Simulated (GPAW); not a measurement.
# SnO (honeycomb monolayer): G0W0 on several meshes in GPAW

Aim: the GW shift of SnO (honeycomb monolayer) against the k mesh.

Main program and level: GPAW 26.7.0; LDA and many-body steps on it, plane waves.

Report form: the programs' logs are mostly left out.

### Step 1. The starting structure

The cell holds 2 atoms: 1 Sn and 1 O. Cell: a = 3.227 Å, b = 3.227 Å, c = 11.400 Å, α = 90.0°, β = 90.0°, γ = 120.0°. Vacuum lies along c.

Coordinates:

```
Sn O
1.0
     3.22743    0.00000    0.00000
    -1.61371    2.79503    0.00000
     0.00000    0.00000   11.40000
Sn O
1 1
Cartesian
  0.0000 1.8634 5.1891
  1.6137 0.9317 6.2111
```

The structure was relaxed with LDA. The runs that relaxed it are not among those shown.

### Step 2. Empty states on the mesh, 12×12×1 mesh, 177 bands

This step: GPAW 26.7.0; DFT, LDA, plane waves, PAW.

The sums over transitions need many empty states on a uniform mesh; this step solves for them.

run.py

```python
import json
import numpy as np
from gpaw.mpi import world
from gpaw import GPAW

calc = GPAW('gs.gpw').fixed_density(kpts={'size': (12, 12, 1), 'gamma': True},
    nbands=206,
    convergence={'bands': 177},
    txt='nscf.txt')
calc.write('full.gpw', mode='all')
res = {}
kpts = calc.get_ibz_k_points()
res['kpts'] = kpts
res['eigenvalues'] = [calc.get_eigenvalues(kpt=k) for k in range(len(kpts))]
res['n_electrons'] = calc.get_number_of_electrons()

if world.rank == 0:
    with open('result.json', 'w') as f:
        json.dump(res, f, default=lambda x: x.tolist())
```

On the command line:

```
> mpirun -n 4 gpaw python run.py
```

Elapsed: 1.9 min, on 4 MPI ranks of Arm Neoverse V1, shared host; peak memory 1.1 GiB; 7.7 min of CPU time.

This step gave:

```
gap                                                           : 1.476 eV
k of the valence top                                          : 0.3333, 0.3333, 0
k of the conduction bottom                                    : 0.5, 0.5, 0
least direct gap                                              : 2.043 eV
k points computed                                             : 19
lowest point of the top converged band, above the valence top : 78.1779 eV
```

On this mesh the gap is 1.476 eV.

### Step 3. 12×12×1

Now the one-shot GW correction: screening in the RPA, then the self-energy of the levels asked for.

This step: G0W0 on LDA, plane waves, PAW.

run.py

```python
import json
import numpy as np
from gpaw.mpi import world
from gpaw.response.g0w0 import G0W0

gw = G0W0('full.gpw',
    filename='gw',
    kpts=[0, 9, 18],
    bands=(8, 12),
    ecut=48,
    nbands=77,
    truncation='2D',
    integrate_gamma='sphere',
    q0_correction=True,
    frequencies={'type': 'nonlinear', 'domega0': 0.15, 'omega2': 15.0},
    eta=0.1,
    nblocksmax=True)
gw.calculate()
res = {mode: {k: v for k, v in r.items() if k != 'sigma_eskwn'}
       for mode, r in gw.all_results.items()}

if world.rank == 0:
    with open('result.json', 'w') as f:
        json.dump(res, f, default=lambda x: x.tolist())
```

On the command line:

```
> mpirun -n 4 gpaw python run.py
```

It took 3.6 min on 4 MPI ranks; peak memory 2.4 GiB; 14 min of CPU time.

This step gave:

```
G0W0 gap on the points computed              : 2.708 eV
least direct G0W0 gap on the computed points : 3.380 eV
Z at the valence top                         : 0.7334
Z at the conduction bottom                   : 0.7439
starting gap on the mesh                     : 1.476 eV
k of the valence top                         : 0.3333, 0.3333, 0
k of the conduction bottom                   : 0.5, 0.5, 0
```

The gap on the mesh goes from 1.48 eV to 2.71 eV, a correction of +1.23 eV.

### Step 4. Empty states on the mesh, 9×9×1 mesh, 87 bands

This step: DFT, LDA, plane waves, PAW.

run.py

```python
import json
import numpy as np
from gpaw.mpi import world
from gpaw import GPAW

calc = GPAW('gs.gpw').fixed_density(kpts={'size': (9, 9, 1), 'gamma': True},
    nbands=101,
    convergence={'bands': 87},
    txt='nscf.txt')
calc.write('full.gpw', mode='all')
res = {}
kpts = calc.get_ibz_k_points()
res['kpts'] = kpts
res['eigenvalues'] = [calc.get_eigenvalues(kpt=k) for k in range(len(kpts))]
res['n_electrons'] = calc.get_number_of_electrons()

if world.rank == 0:
    with open('result.json', 'w') as f:
        json.dump(res, f, default=lambda x: x.tolist())
```

On the command line:

```
> mpirun -n 4 gpaw python run.py
```

Wall time 28 s (4 MPI ranks); peak memory 0.88 GiB; 1.9 min of CPU time.

Numbers from this step:

* gap: 1.661 eV
* k of the valence top: 0.3333, 0.3333, 0
* k of the conduction bottom: 0, 0, 0
* least direct gap: 2.181 eV
* k points computed: 12
* lowest point of the top converged band, above the valence top: 47.16 eV

On this mesh the gap is 1.661 eV.

### Step 5. 9×9×1

This step: G0W0 on LDA, plane waves, PAW.

run.py

```python
import json
import numpy as np
from gpaw.mpi import world
from gpaw.response.g0w0 import G0W0

gw = G0W0('full.gpw',
    filename='gw',
    kpts=[0, 6, 11],
    bands=(8, 12),
    ecut=48,
    nbands=77,
    truncation='2D',
    integrate_gamma='sphere',
    q0_correction=True,
    frequencies={'type': 'nonlinear', 'domega0': 0.15, 'omega2': 15.0},
    eta=0.1,
    nblocksmax=True)
gw.calculate()
res = {mode: {k: v for k, v in r.items() if k != 'sigma_eskwn'}
       for mode, r in gw.all_results.items()}

if world.rank == 0:
    with open('result.json', 'w') as f:
        json.dump(res, f, default=lambda x: x.tolist())
```

On the command line:

```
> mpirun -n 4 gpaw python run.py
```

Run time: 81 s. Hardware: 4 MPI ranks; peak memory 1.9 GiB.

Numbers from this step:

- G0W0 gap on the points computed: 2.907 eV
- least direct G0W0 gap on the computed points: 3.565 eV
- Z at the valence top: 0.7329
- Z at the conduction bottom: 0.7718
- starting gap on the mesh: 1.661 eV
- k of the valence top: 0.3333, 0.3333, 0
- k of the conduction bottom: 0, 0, 0

Against G0W0 in GPAW (12×12×1 mesh, 77 bands, screening to 48 eV, full frequency, Hilbert transform), the gap moves by +0.199 eV.

### Step 6. The runs together

Times are wall times on 4 MPI ranks of Arm Neoverse V1, shared host, good to a factor of about two.

```
    run     mesh  bands  screening cutoff (eV)  DFT gap (eV)  gap on the mesh (eV)  direct (eV)     time
12×12×1  12×12×1     77                     48         1.476                 2.708        3.380  3.6 min
  9×9×1    9×9×1     77                     48         1.661                 2.907        3.565     81 s
```

### Step 7. What came out

* 12×12×1: 2.708 eV
* 9×9×1: 2.907 eV
* known limits: not at the basis limit; no spin-orbit coupling

**Reading.** 9×9×1: +0.199 eV against 12×12×1, +0.185 eV of it in the start. Bands and cutoff are finite, so the gap is not at the basis limit. The miss can reach some tenths of an eV and take either sign; the mesh is an error of its own. These stock PAW sets were not made for GW. In the G0W0 runs levels were corrected at 3 k points alone, so a gap called «on the mesh» is the least over those, and an edge elsewhere would be missed. The many-body steps are scalar-relativistic: spin-orbit coupling is not in them.

[Paths, hosts, dates, memory and timing lines, banners, echoed tables and standing remarks are left out of the program output.]

[Logs are printed without paths, hosts, clocks, repeated set-up lines and the standing remarks that a program may print on its own settings, such as how far it seeks lower states.]

[Runs of the session that timed out or met a known fault of the program may be left out.]

[Hosts, paths, dates, database ids (printed as entryN), source tags and the programs' standing remarks are cut or masked in the printed files.]
